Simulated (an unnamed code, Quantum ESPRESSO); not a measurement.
# Capacitance and image plane of a chlorine-covered Ca(111) slab facing a plane electrode

When a metal surface is charged across a gap of a few ångström, as in a simulated electrochemical cell or under a probe tip, the voltage depends on where the metal's surface is taken to be. The nuclei do not settle this, because the screening charge is electronic and has its own centre. Here the surface is fcc calcium, cut along (111) and covered by one chlorine atom per surface cell. It is a model surface, since calcium reacts readily with chlorine to form the chloride. We first work out the capacitance for a trial plate, placed at a jellium edge half a layer spacing outside the outermost nuclei. A fuller calculation then shows where the screening charge sits instead, and how that position moves when the sign of the charge is reversed.

## From Poisson's equation to a plate

Let $z$ run outwards from the outermost nuclei, here those of chlorine, with the electrode at $z=g$. Charging the slab by $q$ per cell of area $A$ adds a laterally averaged charge density $\delta\rho(z)$, whose integral is $\sigma=q/A$. The change of the electrostatic potential obeys

$$\frac{d^2\,\delta V}{dz^2}=-\frac{\delta\rho}{\varepsilon_0}.$$

The field vanishes inside the metal and equals $F=\sigma/\varepsilon_0$ in the gap. Integrating twice gives the voltage between the interior and the electrode,

$$|\Delta V|=\frac{|\sigma|}{\varepsilon_0}\,(g-z_0),\qquad z_0=\frac{1}{\sigma}\int z\,\delta\rho\,dz .$$

The centroid $z_0$ is the image plane. It includes the polarisation of the chlorine layer as well as the charge added to the metal. We assume that the slab is thick enough for its Fermi level to stay fixed relative to the interior potential. The potential energy of an electron at the electrode, measured from the Fermi level, is then

$$U=U_0+F\,(g-z_0),$$

in eV when $F$ is in V/Å and lengths are in Å. The capacitance per area, reckoned from the neutral slab, is

$$\frac{C}{A}=\frac{\varepsilon_0}{g-z_0}.$$

A value for $z_0$ is still needed. In the jellium picture each atomic plane owns a slice of positive background of thickness $d$, so the background ends $d/2$ outside the last plane. As a first trial we put the plate at $z_0=d/2$ from the outermost nuclei. This treats the chlorine layer as if it were one more layer of metal.

The word "computed" in the table below covers different things. The gap $g$ and the charges $q_+$ and $q_-$ were chosen as settings; only the electrode levels are results of the runs under [1]. The area $A$ and the spacing $d$ belong to a slab geometry fixed beforehand, with a separate relaxation that is left out here. An ideal fcc stack on the same cell would have a slightly smaller spacing, but using it would move the trial plate by far less than the misplacement found below.

| quantity | symbol | value | unit | origin |
| --- | --- | --- | --- | --- |
| distance from the outermost atoms to the electrode | $g$ | 6.000 | Å | computed [1] |
| spacing of the metal's layers | $d$ | 3.290 | Å | computed [1] |
| area of the surface cell | $A$ | 13.48 | Å² | computed [1] |
| positive charge of the cell (electrons removed) | $q_+$ | 0.08090 | e | computed [1] |
| negative charge of the cell (electrons added) | $q_-$ | −0.04040 | e | computed [1] |
| electrode's potential energy over the Fermi level, neutral slab | $U_0$ | 4.056 | eV | computed [1] |
| computed electrode level, positive charge | $U_+^{ref}$ | 10.28 | eV | computed [1] |
| computed electrode level, negative charge | $U_-^{ref}$ | 1.016 | eV | computed [1] |

[1] Computed: Quantum ESPRESSO 7.5, plane-wave DFT, PBE, GBRV ultrasoft pseudopotentials.

Constants: $\varepsilon_0$ = 8.8542×10⁻¹² F/m; $e$ = 1.6022×10⁻¹⁹ C.

## The plate at half a spacing

The vacuum permittivity in units suited to the cell is

$$\tilde\varepsilon_0=\frac{8.8542\times10^{-12}}{1.6022\times10^{-19}}\times10^{-10}=0.005526\ \frac{e}{\text{V Å}}.$$

The plate lies $6.000-3.290/2=4.355$ Å from the electrode. With $1\ \text{F/m}^2=100\ \mu\text{F/cm}^2$, the capacitance is

$$C_J=\frac{8.8542\times10^{-12}}{4.355\times10^{-10}}\times100=2.033\ \mu\text{F/cm}^2 .$$

For the positive charge, the field and the electrode level are

$$F_+=\frac{0.08090}{0.005526\times13.48}=1.086\ \text{V/Å},$$

$$U_+=4.056+1.086\times4.355=8.786\ \text{eV}.$$

For the negative charge,

$$F_-=\frac{-0.04040}{0.005526\times13.48}=-0.5424\ \text{V/Å},$$

$$U_-=4.056-0.5424\times4.355=1.694\ \text{eV}.$$

## The image plane from the computed levels

The fuller calculation is density-functional theory with the PBE functional for the charged slab, with an effective screening medium as the electrode. It gives these levels:

Computed electrode level against charge (computed: Quantum ESPRESSO 7.5, plane-wave DFT, PBE, GBRV ultrasoft pseudopotentials):

| charge (e a cell) | level (eV) |
| --- | --- |
| −0.04040 | 1.016 |
| −0.02020 | 2.527 |
| 0 | 4.056 |
| 0.02020 | 5.597 |
| 0.04040 | 7.147 |
| 0.08090 | 10.28 |

Solving the equation for $U$ for the image plane gives

$$z_{0,+}=6.000-\frac{10.28-4.056}{1.086}=0.269\ \text{Å},$$

$$z_{0,-}=6.000-\frac{(1.016-4.056)\times0.005526\times13.48}{-0.04040}=0.395\ \text{Å}.$$

These positions are read from the fuller calculation and are not predictions of the plate model. Rounding of the data moves them by about 0.01 Å, much less than their difference of about 0.13 Å.

The table shows that the shift is gradual. From −0.04040 to 0.04040 $e$, the charge grows in equal steps, and each step raises the level by slightly more than the one before, so the screening charge retreats from the electrode as electrons are removed.

The mean capacitance over the whole range of charge is

$$C_{\text{ref}}=\frac{(0.08090+0.04040)\times1.6022\times10^{-19}}{13.48\times10^{-20}\times(10.28-1.016)}\times100=1.556\ \mu\text{F/cm}^2 .$$

| step | symbol | value | unit |
| --- | --- | --- | --- |
| vacuum permittivity in e/(V Å) | $\tilde\varepsilon_0$ | 0.005526 | e/(V Å) |
| field for the positive charge | $F_+$ | 1.086 | V/Å |
| capacitance per area, plate at half a spacing | $C_J$ | 2.033 | µF/cm² |
| electrode level for the positive charge | $U_+$ | 8.786 | eV |
| electrode level for the negative charge | $U_-$ | 1.694 | eV |
| image plane implied by the positive charge | $z_{0,+}$ | 0.269 | Å |
| image plane implied by the negative charge | $z_{0,-}$ | 0.395 | Å |
| mean capacitance of the calculation | $C_{ref}$ | 1.556 | µF/cm² |

| quantity | estimate | reference | unit | estimate less reference |
| --- | --- | --- | --- | --- |
| capacitance per area; reference: charged slab with an effective screening medium | 2.033 | 1.556 (a) | µF/cm² | +0.477 (+31 %) |
| electrode level, positive charge | 8.786 | 10.28 (a) | eV | −1.49 |
| electrode level, negative charge | 1.694 | 1.016 (a) | eV | +0.678 |

(a) Full calculation, as in [1].

## Why the plate is too close

The trial plate gives a capacitance 31 % too high. The two electrode levels show the same fault: each moves too little from its neutral value, because the assumed gap is too short. The plate stands 1.645 Å outside the chlorine nuclei, while the computed image plane lies only 0.3 to 0.4 Å outside them.

The likely main cause is the plane from which the edge was counted. The jellium edge belongs to calcium and should be counted from the last calcium plane. If chlorine sits at a height $h$ above that plane, the edge lies at

$$z_J=\frac d2-h$$

from the chlorine nuclei. With chlorine above the calcium plane, this correction moves the plate inwards, which is the right direction. For the edge to meet the computed image plane, $h$ would have to be about 1.3 Å. That figure is worked back from the image plane, so it is no evidence for the explanation. The test is the chlorine's actual height, which is fixed in the slab's geometry but is not among the data given here. How much of the miss comes from counting from the wrong plane is therefore left open. Nor need the edge and the image plane coincide: the electron tail beyond the edge and the polarisation of the chlorine both push the centroid outwards, which would go with a chlorine height above 1.3 Å.

The shift with sign has the expected direction. Added electrons occupy the outer tail of the metal's charge, where they are least tightly bound, and removing electrons draws the remaining tail inwards. Between the two charges used here, the image plane moves outwards by about 0.13 Å on going from positive to negative.

Two limits apply to this surface. The nuclei are held fixed, so the computed capacitance is purely electronic; in a slow measurement the negatively charged chlorine would also shift in the field and raise it. On the negative side, the electrode level is only 1.016 eV above the Fermi level. Once further charging brings it down to zero, electrons can collect in front of the electrode, and the picture of a charged slab behind an empty gap fails.

## The limiting input

The accuracy is limited by the position of the plate, $z_0$. From $C/A=\varepsilon_0/(g-z_0)$, a small error $\delta z_0$ changes the capacitance by the fraction

$$\frac{\delta C}{C}\approx\frac{\delta z_0}{g-z_0}.$$

At this gap, 0.1 Å is worth about 2 %, which is also roughly the size of the effect of the sign of the charge. The misplacement of the trial plate, more than 1 Å, is far too large to ignore here. Across a gap ten times as wide, the same misplacement would cost only about 2 %.

Wall times in the study that this comes from, which may hold more runs than are used here (PBE, Ca4Cl, 5 atoms, k-mesh 6×6×1), on shared hosts:

| program | run | cutoff | hardware | runs | wall time |
| --- | --- | --- | --- | --- | --- |
| unnamed code | relaxation of atoms | 420 eV | 2 threads of Arm Neoverse V2 | 1 | 8.3 s |
